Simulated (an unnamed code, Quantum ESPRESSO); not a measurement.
# Pd: work function by face, part 4 of 6

Wanted: work functions of Pd face by face, under two functionals.

Quantum ESPRESSO 7.5; plane-wave DFT, PBE, GBRV ultrasoft pseudopotentials; geometry and cross-check by the unnamed code with PAW datasets.

So far. Step 7 (Relaxation with the unnamed code of (100)): The relaxation lowers the energy by 6 meV an atom. Held were the atoms numbered 3; the forces quoted are those on the free ones. Step 11 (Potential by pp.x of (100)): On (100) the work function under PBEsol lies +0.12 eV from PBE's.

## (12) Relaxation with the unnamed code of (110)

Level of this step: plane-wave DFT, PBE, unnamed-code PAW (unnamed code).

System of this step: Pd(110), 7 layers. The cell holds 7 atoms: 7 Pd. Its edges and angles: a = 3.890 Å, b = 2.751 Å, c = 24.252 Å, α = 90.0°, β = 90.0°, γ = 90.0°. It derives from Pd. Vacuum lies along c.

The input, input.yaml:

```yaml
crystal:
  lattice:
    - [3.89, 0.0, 0.0]
    - [0.0, 2.7506453788, 0.0]
    - [0.0, 0.0, 24.2519361364]
  atoms:
    - { symbol: Pd, position: [0.0, 0.0, 0.3298705701] }
    - { symbol: Pd, position: [0.5, 0.5, 0.3865803801] }
    - { symbol: Pd, position: [0.0, 0.0, 0.44329019] }
    - { symbol: Pd, position: [0.5, 0.5, 0.5] }
    - { symbol: Pd, position: [0.0, 0.0, 0.55670981] }
    - { symbol: Pd, position: [0.5, 0.5, 0.6134196199] }
    - { symbol: Pd, position: [0.0, 0.0, 0.6701294299] }
kpoints:
  mp_grid: { grid: [8, 12, 1] }
hamiltonian:
  xc: pbe
scf:
  occupations: { method: fermi_dirac, width: 0.1 }
  convergence: { dr2_threshold: 1.0e-08 }
efield:
  axis: 3
  dipole_correction: true
  ramp_position: 0.97
  ramp_width: 0.04
relax:
  f_tol: 0.01
  constraints: [{ sites: [2, 3, 4] }]
output:
  write_potential: true
  write_density: true
  volumetric_format: npy
```

Run with:

```bash
dft run input.yaml --threads 4 --pin off --max-ram 8192MiB --backend cpu --events-out ev --progress --plain --runs-dir out
```

Numbers of over 12 decimals in the logs are rounded to 6 here.

What it wrote:

```text
[...]
Crystal: 7 atoms, lattice volume = 259.496 Å³
Basis set: ecut = 420 eV, 5069 PW (Γ), exchange–correlation on 54×40×360 points (8 copies of the dense FFT grid, shifted against one another)
Bands: 76, of which v1, the nominal top of the filled ones, is band 63 counted from 1 (62 counted from 0)
Symmetry: 4 space group operations
k-points: 35 of 96
[...]
SCF iter   1: F=—  HF=-48808.021977 eV  |F-HF|=—  |Δ(HF+E_count)|=         —  Δρ=1.08e-2  dr2=2.41e0  ethr=1.77e-3  p=0.000 e·Å  D=3.24e-5 V/Å  ΔV_dip=-0.00 eV  dr2_dipole=8.52e-6  V_vac-E_F(+/−)=4.52/4.52 eV  ⟨swp⟩=7.3  Hψ=10725  notcnv=0  defer=61
[...]
SCF iter  11: F=-48807.971807 eV  HF=-48807.971807 eV  |F-HF|=3.30e-8  |Δ(HF+E_count)|=   2.55e-8  Δρ=8.35e-7  dr2=3.16e-9  ethr=7.94e-12  p=-0.000 e·Å  D=-4.05e-7 V/Å  ΔV_dip=0.00 eV  dr2_dipole=2.66e-10  V_vac-E_F(+/−)=4.83/4.83 eV  ⟨swp⟩=9.2  Hψ=17396  notcnv=0
SCF 1 converged in 11 iterations: F = -48807.971807 eV  dr2 = 3.16e-9
[...]
relax step   1: F+E_penalty+E_count = -48807.97180710 eV  Δ(F+E_penalty+E_count) = +0.000e0 eV  max|allowed force component| = 5.598e-1 eV/Å  Δτ_max = 0.0000 Å  (11 SCF iters, accepted)
[...]
SCF iter  11: F=-48808.017621 eV  HF=-48808.017621 eV  |F-HF|=1.05e-8  |Δ(HF+E_count)|=   6.17e-8  Δρ=9.48e-7  dr2=2.24e-9  ethr=7.94e-12  p=0.000 e·Å  D=1.68e-7 V/Å  ΔV_dip=-0.00 eV  dr2_dipole=9.34e-11  V_vac-E_F(+/−)=4.88/4.88 eV  ⟨swp⟩=9.2  Hψ=17210  notcnv=0
SCF 2 converged in 11 iterations: F = -48808.017621 eV  dr2 = 2.24e-9
[...]
relax step   2: F+E_penalty+E_count = -48808.01762111 eV  Δ(F+E_penalty+E_count) = -4.581e-2 eV  max|allowed force component| = 5.153e-2 eV/Å  Δτ_max = 0.1041 Å  (11 SCF iters, accepted)
SCF iter   1: F=—  HF=-48808.019647 eV  |F-HF|=—  |Δ(HF+E_count)|=         —  Δρ=1.39e-3  dr2=4.06e-3  ethr=5.87e-5  p=0.000 e·Å  D=6.33e-7 V/Å  ΔV_dip=-0.00 eV  dr2_dipole=8.16e-10  V_vac-E_F(+/−)=4.87/4.87 eV  ⟨swp⟩=3.1  Hψ=5156  notcnv=0  defer=118
[...]
SCF iter   9: F=-48808.018806 eV  HF=-48808.018806 eV  |F-HF|=6.26e-9  |Δ(HF+E_count)|=   9.30e-8  Δρ=1.31e-6  dr2=8.16e-9  ethr=7.94e-12  p=0.000 e·Å  D=2.73e-7 V/Å  ΔV_dip=-0.00 eV  dr2_dipole=7.08e-11  V_vac-E_F(+/−)=4.87/4.87 eV  ⟨swp⟩=8.1  Hψ=18202  notcnv=0
SCF 3 converged in 9 iterations: F = -48808.018806 eV  dr2 = 8.16e-9
relax step   3: F+E_penalty+E_count = -48808.01880591 eV  Δ(F+E_penalty+E_count) = -1.185e-3 eV  max|allowed force component| = 3.125e-3 eV/Å  Δτ_max = 0.0143 Å  (9 SCF iters, accepted)
[...]
SCF converged after 9 iterations
Free energy (F): -48808.018806 eV
[...]
Internal energy: -48807.538695 eV  (E = F + TS)
E sigma→0 (E₀):  -48807.778751 eV
Entropy (-TS):   -0.480111 eV (-68.587 meV/atom)
Fermi energy:    4.944422 eV
Dipole field:    D = 0.000010 V/Å  (p = 0.000015 e·Å, saw-weighted, corrected)
Work function:   Φ+ = 4.8721 eV   Φ− = 4.8724 eV
[...]
--- Forces (eV/Å), atoms counted from 1 ---
  atom   1  Pd     0.00000000     0.00000000    -0.00312494
  atom   2  Pd     0.00000000     0.00000000    -0.00093314
  atom   3  Pd     0.00000000     0.00000000    -0.30776728
  atom   4  Pd     0.00000000     0.00000000     0.00000017
  atom   5  Pd     0.00000000     0.00000000     0.30776892
  atom   6  Pd     0.00000000     0.00000000     0.00093495
  atom   7  Pd     0.00000000     0.00000000     0.00311874
  max |Σ_I F_I| component: 2.58e-6 eV/Å
--- Band table (eV; the first three rows and the last of 35) ---
  k-point 0: bands = [... 59 lower, 4.4836, 4.5487, 4.6070, 4.7924, 4.7938, 5.0223, 5.1864, 5.5664, ... 9 higher]
  k-point 1: bands = [... 59 lower, 4.3386, 4.5926, 4.6685, 4.6918, 4.7459, 4.9668, 5.1550, 5.6717, ... 9 higher]
  k-point 2: bands = [... 59 lower, 4.1878, 4.5060, 4.5431, 4.5931, 4.7847, 5.0580, 5.1975, 5.9723, ... 9 higher]
  k-point 34: bands = [... 59 lower, 4.9519, 5.0009, 5.0479, 5.1024, 6.8983, 7.0497, 8.7795, 9.0325, ... 9 higher]
--- Relaxed structure (3 steps of the walk, 3 accepted, 0 SCFs on fresh bases) ---
  F+E_penalty+E_count = -48808.01880591 eV   max|allowed force component| = 3.125e-3 eV/Å
  atoms:
    - { symbol: Pd, position: [0.0, 0.0, 0.329044] }
    - { symbol: Pd, position: [0.500000, 0.500000, 0.382863] }
    - { symbol: Pd, position: [0.0, 0.0, 0.44329019] }
    - { symbol: Pd, position: [0.500000, 0.500000, 0.5] }
    - { symbol: Pd, position: [0.0, 0.0, 0.55670981] }
    - { symbol: Pd, position: [0.500000, 0.500000, 0.617137] }
    - { symbol: Pd, position: [0.0, 0.0, 0.670956] }
```

Run time: 48 s. Hardware: 4 threads of Arm Neoverse V2, shared host; peak memory 0.92 GiB; 3.2 min of CPU time.

Relaxation path:

```
step  energy less that of the first step (eV)  largest force component (eV/Å)
   1                                   0.0000                          0.5598
   2                                  -0.0458                          0.0515
   3                                  -0.0470                          0.0031
```

Forces are held to the 4 operations that the run works with; a distortion that breaks them can't arise in this run.

The atoms that moved most (Å):

```csv
atom,dx,dy,dz,length
Pd2,0.000,0.000,-0.090,0.090
Pd6,0.000,0.000,0.090,0.090
Pd7,0.000,0.000,0.020,0.020
Pd1,0.000,0.000,-0.020,0.020
```

The relaxation lowers the energy by 7 meV an atom. Held were the atoms numbered 3, 4 and 5; the forces quoted are those on the free ones.

This step gave:

```
free energy                     : -48808.0188 eV
energy at zero smearing         : -48807.7788 eV
smearing term TS                : 0.4801 eV
Fermi energy                    : 4.944 eV
symmetry operations             : 4
work function of the upper face : 4.872 eV
work function of the lower face : 4.872 eV
dipole along the normal         : 1.46e-5 e·Å
```

[end of part 4 of 6]

[Logs are printed without paths, hosts, clocks, repeated set-up lines and the standing remarks that a program may print on its own settings, such as how far it seeks lower states.]

[Hosts, paths, dates, database ids (printed as entryN), source tags and the programs' standing remarks are cut or masked in the printed files.]

[Maps of the electrostatic potential energy from the unnamed code leave out the sawtooth potential of an applied field or a dipole correction, so their vacuum need not be flat; planar profiles and work functions include it.]
